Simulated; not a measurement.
## InAs (honeycomb monolayer): band edges against the vacuum level

Aim: where the band edges of InAs (honeycomb monolayer) lie below the vacuum, level by level.

Method: density functionals and G0W0, plane waves, PAW, Coulomb interaction cut off across the vacuum.

## 1. The starting structure

The cell holds 2 atoms: 1 In and 1 As. Its edges and angles: a = 4.359 Å, b = 4.359 Å, c = 24.500 Å, α = 90.0°, β = 90.0°, γ = 120.0°. Vacuum lies along c.

The structure was relaxed with PBE. The runs that relaxed it are not among those shown. The Coulomb interaction is cut off across the vacuum.

## 2. PBE, 6×6×1 mesh

The cheap functional maps the bands first; the places of the edges decide which points the dearer methods must see.

This step: DFT, PBE, plane waves, PAW; PAW set soft_1.

The input, input.yaml:

```yaml
crystal:
  lattice:
    - [4.3594394178, 0.0, 0.0]
    - [-2.1797197089, 3.7753852821, 0.0]
    - [0.0, 0.0, 24.5]
  atoms:
    - { symbol: In, position: [0.3333333333, 0.6666666667, 0.4864945699] }
    - { symbol: As, position: [0.6666666667, 0.3333333333, 0.5135054301] }
  periodic: [true, true, false]
kpoints:
  mp_grid: { grid: [6, 6, 1] }
  band_path:
    path:
      - [0, 0, 0]
      - [0.5, 0, 0]
      - [0.3333333333333, 0.3333333333333, 0]
      - [0, 0, 0]
    npoints: 10
hamiltonian:
  xc: pbe
  pseudopotentials: { kind: paw, paw: { folder: soft_1 } }
scf:
  occupations: { method: fermi_dirac, width: 0.02 }
  n_extra_bands: 4
output:
  eigenvalues: true
  write_density: true
  write_potential: true
  elf: true
  volumetric_format: npy
```

The run is started by

```bash
dft run input.yaml --threads 4 --pin off --max-ram 17510MiB --backend cpu --events-out ev --progress --plain --runs-dir out
```

Numbers of over 12 decimals in the logs are rounded to 6 here.

What it wrote:

```text
scf.n_extra_bands = 4 over 14 filled bands (N_el = 28.0): the run solves 18 bands
Engine: dft, aarch64-unknown-linux-gnu
Pseudopotentials: kind: paw
Pseudopotential: In, paw, valence charge 13, recommended cutoff 420 eV (normal), soft_1/In.paw
Pseudopotential: As, paw, valence charge 15, recommended cutoff 420 eV (normal), soft_1/As.paw
Functional definition: PBE
  parameter kappa = 0.804
  parameter beta = 0.066725
  exchange = pbe_x(kappa = kappa, mu = beta*pi^2/3)
  correlation = pbe_c(beta = beta)
Crystal: 2 atoms, lattice volume = 403.235 Å³
Basis set: ecut = 420 eV, 7947 PW (Γ)
Bands: 18, of which v1, the nominal top of the filled ones, is band 14 counted from 1 (13 counted from 0)
Symmetry: 6 space group operations
Space group: P3m1 (ITA 156), of the structure as read, at distance tolerance 7.4e-5 Å
k-points: 7 of 36 (time reversal used)
Non-local potential: In, projectors of the file, l = 0: 2, l = 1: 2, l = 2: 2, l = 3: 1
Non-local potential: As, projectors of the file, l = 0: 2, l = 1: 2, l = 2: 3, l = 3: 1
PAW form: soft (Blöchl's): semilocal exchange-correlation on the pseudo side does not see the compensation charge
PAW one-centre angular grid: In, 590 points (default); XC on 64 Gauss nodes
PAW one-centre angular grid: As, 590 points (default); XC on 64 Gauss nodes
Initial density: superposition of atomic densities (neutral atoms: chi_scale 0, normalization atom)
Initial wavefunctions: pseudopotential atomic-orbital guess
Functional: x = pbe(κ = 0.804, μ = 0.219515), c = pbe(β = 0.066725)
SCF iter   1: F=—  HF=-10454.167087 eV  |F-HF|=—  |Δ(HF+E_count)|=         —  Δρ=1.27e-2  dr2=1.79e0  ethr=3.10e-3  ⟨swp⟩=11.1  Hψ=969  notcnv=0
preconditioner: auto → Resta (q_TF=auto, 1.749 Å⁻¹)  ε∞=1.3  [insulator: Δε(μ)=1.054 eV  Ē_g=13.544 eV  σ=0.020 eV  W_gap=1.00  n_scr=42 (ndim 8)  ℏωp=7.8 eV  f_vac=0.781  D(μ)=0.00/eV (n_scr^D=0)  ε∞_Penn≈1.3  vacuum switching on, ρ_ref=1.3e-2 e/Å³]
SCF iter   2: F=—  HF=-10453.915522 eV  |F-HF|=—  |Δ(HF+E_count)|=   2.52e-1  Δρ=7.58e-3  dr2=1.07e0  ethr=3.10e-3  ⟨swp⟩=4.3  Hψ=318  notcnv=0
SCF iter   3: F=—  HF=-10453.749640 eV  |F-HF|=—  |Δ(HF+E_count)|=   1.66e-1  Δρ=3.99e-3  dr2=1.35e-1  ethr=3.10e-3  ⟨swp⟩=5.0  Hψ=365  notcnv=0
SCF iter   4: F=—  HF=-10453.729934 eV  |F-HF|=—  |Δ(HF+E_count)|=   1.97e-2  Δρ=1.52e-3  dr2=9.49e-3  ethr=4.83e-4  ⟨swp⟩=3.4  Hψ=229  notcnv=0
SCF iter   5: F=—  HF=-10453.729188 eV  |F-HF|=—  |Δ(HF+E_count)|=   7.46e-4  Δρ=3.17e-4  dr2=2.78e-4  ethr=3.39e-5  ⟨swp⟩=3.9  Hψ=254  notcnv=0
SCF iter   6: F=—  HF=-10453.729394 eV  |F-HF|=—  |Δ(HF+E_count)|=   2.06e-4  Δρ=9.64e-5  dr2=2.35e-5  ethr=9.94e-7  ⟨swp⟩=2.9  Hψ=255  notcnv=0
SCF iter   7: F=—  HF=-10453.729427 eV  |F-HF|=—  |Δ(HF+E_count)|=   3.24e-5  Δρ=6.06e-5  dr2=1.56e-5  ethr=8.39e-8  ⟨swp⟩=2.9  Hψ=274  notcnv=0
SCF iter   8: F=—  HF=-10453.729418 eV  |F-HF|=—  |Δ(HF+E_count)|=   9.24e-6  Δρ=2.39e-5  dr2=2.33e-6  ethr=5.56e-8  ⟨swp⟩=2.0  Hψ=224  notcnv=0
SCF iter   9: F=-10453.729416 eV  HF=-10453.729416 eV  |F-HF|=5.39e-8  |Δ(HF+E_count)|=   1.66e-6  Δρ=3.39e-6  dr2=5.10e-8  ethr=3.57e-10  ⟨swp⟩=7.6  Hψ=646  notcnv=0
SCF 1 converged in 9 iterations: F = -10453.729416 eV  dr2 = 5.10e-8
[...]
NSCF: frozen V_eff on 31 k-points
WARN: The output density's exchange-correlation potential varies sharply where the density is thin. Do not read a vacuum level from v_tot or v_xc, or from such a field of the output density. On a cell that repeats whose density bears no net charge and no dipole along the vacuum's axis use v_es (v_loc + v_h of the components); under efield.dipole_correction with no amplitude use v_es + v_field, which holds any externa [...]
SCF converged after 9 iterations
Free energy (F): -10453.729416 eV
Harris-Foulkes:  -10453.729416 eV  (|F-HF|=5.39e-8)
Internal energy: -10453.729416 eV  (E = F + TS)
E sigma→0 (E₀):  -10453.729416 eV
Fermi energy:    -4.614100 eV
--- Per-component energies (eV) ---
  E_band       = -655.301681
  E_kinetic    = 313.569353
  E_local      = -26776.436697  (includes V_loc(G=0)·N_el)
  E_nonlocal   = -66.462508
  E_hartree    = 13211.736800
  E_xc         = -212.006370
  E_vxc        = -161.138030  (∫ρ·V_xc dr)
  E_paw        = -6221.979886  (= ΣΔE_a)
  E_vpaw       = -388.307533  (= ΣTr[D̂ρ^β])
  E_aug_tail   = 0.000148  (compensation charges beyond the density's cutoff)
  E_ewald      = 9297.849745
  E_smearing   = -0.000000  (= −TS)
  E_closure    = -0.000000  (closes the sum)
  Σ components = -10453.729416   (vs F -10453.729416, Δ=0.00e0)
--- Band table (eV; the first three rows and the last of 7) ---
  k-point 0: bands = [... 10 lower, -15.3580, -7.2611, -5.0271, -5.0271, -4.2261, -1.7993 (-1.7993°), -0.2442, -0.0482]
  k-point 1: bands = [... 10 lower, -15.1551, -7.7087, -6.1264, -5.4064, -2.9705, -1.6135 (-1.6136°), -0.3718, 0.0458]
  k-point 2: bands = [... 10 lower, -14.6527, -9.2127, -5.9937, -5.8595, -2.9313, -1.9763, 0.1286, 0.9136]
  k-point 6: bands = [... 10 lower, -14.1426, -9.9894, -7.5405, -5.0331, -3.2192, 0.0895, 0.6352, 1.1710]
  ° read free of the cell's end (the report's vacuum.weakly_bound_levels)
```

Run time: 6.9 s. Hardware: 4 threads of Arm Neoverse V1, shared host; peak memory 0.59 GiB; 22 s of CPU time.

Numbers from this step:

| Quantity | Value |
| --- | --- |
| filled bands | 14 |
| gap | 0.8011 eV |
| valence top at | Γ |
| conduction bottom at | Γ |
| least direct gap | 0.8011 eV |
| cell height | 24.50 Å |
| thickness between outer atoms | 0.6618 Å |
| ionisation potential (top face) | 5.491 eV |
| electron affinity (top face) | 4.690 eV |

The gap is direct, at Γ.

The planar mean of the electrostatic potential energy by height above the sheet's middle:

| height above the sheet's middle (Å) | planar mean of the electrostatic potential energy (eV) |
| --- | --- |
| -7.0 | -0.464 |
| -6.5 | -0.464 |
| -6.0 | -0.464 |
| -5.5 | -0.464 |
| -5.0 | -0.465 |
| -4.5 | -0.465 |
| -4.0 | -0.467 |
| -3.5 | -0.474 |
| -3.0 | -0.499 |
| -2.5 | -0.587 |
| -2.0 | -0.896 |
| -1.5 | -1.95 |
| -1.0 | -5.97 |
| -0.5 | -11.2 |
| 0.0 | -11.9 |
| 0.5 | -7.46 |
| 1.0 | -4.61 |
| 1.5 | -0.949 |
| 2.0 | 0.0903 |
| 2.5 | 0.368 |
| 3.0 | 0.440 |
| 3.5 | 0.458 |
| 4.0 | 0.463 |
| 4.5 | 0.464 |
| 5.0 | 0.464 |
| 5.5 | 0.464 |
| 6.0 | 0.464 |
| 6.5 | 0.464 |
| 7.0 | 0.464 |

## 3. r2SCAN, 6×6×1 mesh

r2SCAN sits between gradient functionals and hybrids in what it does to gaps, at little more than semilocal cost.

This step: DFT, r2SCAN, plane waves, PAW; PAW set soft_1.

input.yaml, the sections that differ from step 2:

```yaml
kpoints:
  mp_grid: { grid: [6, 6, 1] }
  band_path:
    path: [[0.0, 0.0, 0.0], [0.5, 0.0, 0.0], [0.3333333333, 0.3333333333, 0.0]]
    npoints: 1
hamiltonian:
  xc: r2scan
  pseudopotentials: { kind: paw, paw: { folder: soft_1 } }
scf:
  occupations: { method: fixed }
  n_extra_bands: 4
# crystal, output: as in step 2
```

What it wrote:

```text
[...]
Crystal: 2 atoms, lattice volume = 403.235 Å³
Basis set: ecut = 500 eV, 10151 PW (Γ), exchange–correlation on 128×128×720 points (64 copies of the dense FFT grid, shifted against one another)
Bands: 18, of which v1, the nominal top of the filled ones, is band 14 counted from 1 (13 counted from 0)
Symmetry: 6 space group operations
[...]
k-points: 7 of 36 (time reversal used)
[...]
SCF iter   1: F=—  HF=-10476.593181 eV  |F-HF|=—  |Δ(HF+E_count)|=         —  Δρ=1.32e-2  dr2=1.90e0  dr2_τ=1.26e-2  ethr=3.10e-3  ⟨swp⟩=5.7  Hψ=644  notcnv=0  defer=12
[...]
SCF iter   8: F=-10476.247121 eV  HF=-10476.247121 eV  |F-HF|=5.61e-8  |Δ(HF+E_count)|=   8.37e-7  Δρ=5.48e-6  dr2=9.51e-8  dr2_τ=2.13e-9  ethr=3.57e-10  ⟨swp⟩=14.3  Hψ=822  notcnv=0
SCF 1 converged in 8 iterations: F = -10476.247121 eV  dr2 = 9.51e-8
[...]
NSCF: frozen V_eff on 3 k-points
[...]
SCF converged after 8 iterations
Free energy (F): -10476.247121 eV
[...]
Internal energy: -10476.247121 eV  (E = F + TS)
E sigma→0 (E₀):  -10476.247121 eV
Fermi energy:    -5.233515 eV
[...]
--- Band table (eV; the first three rows and the last of 7) ---
  k-point 0: bands = [... 10 lower, -15.9409, -7.4818, -5.2335, -5.2335, -4.0663, -1.6161 (-1.6162°), -0.1399, 0.1247]
  k-point 1: bands = [... 10 lower, -15.7275, -7.8928, -6.3562, -5.6257, -2.8658, -1.4259 (-1.4259°), -0.1679, 0.1816]
  k-point 2: bands = [... 10 lower, -15.1992, -9.4660, -6.2370, -6.0864, -2.8713, -1.8263, 0.3854, 1.1278]
  k-point 6: bands = [... 10 lower, -14.6628, -10.2743, -7.8273, -5.2479, -3.1955, 0.2483, 0.9132, 1.5013]
  ° read free of the cell's end (the report's vacuum.weakly_bound_levels)
```

Run time: 8.5 s. Hardware: 4 threads; peak memory 1.2 GiB.

Numbers from this step:

```yaml
gap: 1.167 eV
valence_top_at: Γ
conduction_bottom_at: Γ
least_direct_gap: 1.167 eV
cell_height: 24.50 Å
thickness_between_outer_atoms: 0.6618 Å
ionisation_potential_top_face: 5.759 eV
electron_affinity_top_face: 4.591 eV
```

The gap stands +0.37 eV against PBE.

## 4. HSE06, 3×3×1 mesh

HSE06 mixes in a quarter of exact exchange at short range. Exchange couples all pairs of k points, which makes a full band path dear, so levels are read on the mesh and at chosen points.

This step: DFT, HSE06, plane waves, PAW; PAW set soft_1.

Changes to input.yaml since step 3:

```diff
@@ -10,3 +10,3 @@
 kpoints:
-  mp_grid: { grid: [6, 6, 1] }
+  mp_grid: { grid: [3, 3, 1] }
   band_path:
@@ -15,3 +15,3 @@
 hamiltonian:
-  xc: r2scan
+  xc: hse06
   pseudopotentials: { kind: paw, paw: { folder: soft_1 } }
@@ -20,2 +20,3 @@
   n_extra_bands: 4
+  convergence: { dr2_threshold: 1.0e-10 }
 output:
```

What it wrote:

```text
[...]
davidson cushion auto → on  (no smearing: the cushion is to keep the highest requested band from converging to the state above it; pin scf.eigensolver.cushion to override)
Crystal: 2 atoms, lattice volume = 403.235 Å³
Basis set: ecut = 420 eV, 7947 PW (Γ)
Bands: 18, of which v1, the nominal top of the filled ones, is band 14 counted from 1 (13 counted from 0)
Symmetry: 6 space group operations
[...]
k-points: 3 of 9 (time reversal used)
[...]
Internal energy: -10458.577997 eV  (E = F + TS)
E sigma→0 (E₀):  -10458.577997 eV
Fermi energy:    -5.334563 eV
[...]
--- Band table (eV) ---
  k-point 0: bands = [... 10 lower, -16.6785, -7.7206, -5.3936, -5.3936, -3.8137, -1.6084, -0.2167, 0.3178]
  k-point 1: bands = [... 10 lower, -15.8903, -9.8425, -6.4322, -6.2223, -2.5755, -1.6446, 0.2736, 1.0150]
  k-point 2: bands = [... 10 lower, -15.3164, -10.7256, -8.0733, -5.3346, -2.9347, 0.3461, 1.2773, 1.5220]
  the weakly bound empty levels are not read free of the cell's end (exact_exchange)
[key lines of the parts left out:]
Free energy (F): -10458.577997 eV
```

Elapsed: 29 s, on 4 threads; peak memory 0.99 GiB.

Numbers from this step:

```yaml
gap: 1.521 eV
valence_top_at: K
conduction_bottom_at: Γ
least_direct_gap: 1.580 eV
ionisation_potential_top_face: 5.861 eV
electron_affinity_top_face: 4.340 eV
```

The gap stands +0.72 eV against PBE, and the valence top moves to (0.333, 0.333, 0.000).

## 5. PBE0, 3×3×1 mesh

PBE0 keeps its quarter of exact exchange at all distances, which suits crystals with ε∞ near 4 best.

This step: DFT, PBE0, plane waves, PAW; PAW set soft_1.

Changes to input.yaml since step 4:

```diff
@@ -15,3 +15,3 @@
 hamiltonian:
-  xc: hse06
+  xc: pbe0
   pseudopotentials: { kind: paw, paw: { folder: soft_1 } }
@@ -20,3 +20,2 @@
   n_extra_bands: 4
-  convergence: { dr2_threshold: 1.0e-10 }
 output:
```

What it wrote:

```text
[...]
Crystal: 2 atoms, lattice volume = 403.235 Å³
Basis set: ecut = 420 eV, 7947 PW (Γ)
Bands: 18, of which v1, the nominal top of the filled ones, is band 14 counted from 1 (13 counted from 0)
Symmetry: 6 space group operations
[...]
k-points: 3 of 9 (time reversal used)
[...]
Internal energy: -10457.831843 eV  (E = F + TS)
E sigma→0 (E₀):  -10457.831843 eV
Fermi energy:    -5.686072 eV
[...]
--- Band table (eV) ---
  k-point 0: bands = [... 10 lower, -17.1097, -8.1371, -5.7520, -5.7520, -3.4784, -1.2979, -0.1144, 0.4900]
  k-point 1: bands = [... 10 lower, -16.3189, -10.2515, -6.8027, -6.5955, -2.2308, -1.3024, 0.5159, 1.1825]
  k-point 2: bands = [... 10 lower, -15.7430, -11.1465, -8.4573, -5.6861, -2.6025, 0.6889, 1.6532, 1.8555]
  the weakly bound empty levels are not read free of the cell's end (exact_exchange)
[key lines of the parts left out:]
Free energy (F): -10457.831843 eV
```

The job ended after 24 s (4 threads; peak memory 0.99 GiB).

Numbers from this step:

```yaml
gap: 2.208 eV
valence_top_at: K
conduction_bottom_at: Γ
least_direct_gap: 2.274 eV
ionisation_potential_top_face: 6.215 eV
electron_affinity_top_face: 4.007 eV
```

The gap stands +1.41 eV against PBE, and the valence top moves to (0.333, 0.333, 0.000).

(Continued in part 2 of 2.)

[Paths, hosts, dates, memory and timing lines, banners, echoed tables and standing remarks are left out of the program output.]

[Logs are printed without paths, hosts, clocks, repeated set-up lines and the standing remarks that a program may print on its own settings, such as how far it seeks lower states.]

[Runs of the session that timed out or met a known fault of the program may be left out.]

[Cells called generated may have been cut or substituted from an entry of the Crystallography Open Database or the Materials Project.]

[Hosts, paths, dates, database ids (printed as entryN), source tags and the programs' standing remarks are cut or masked in the printed files.]
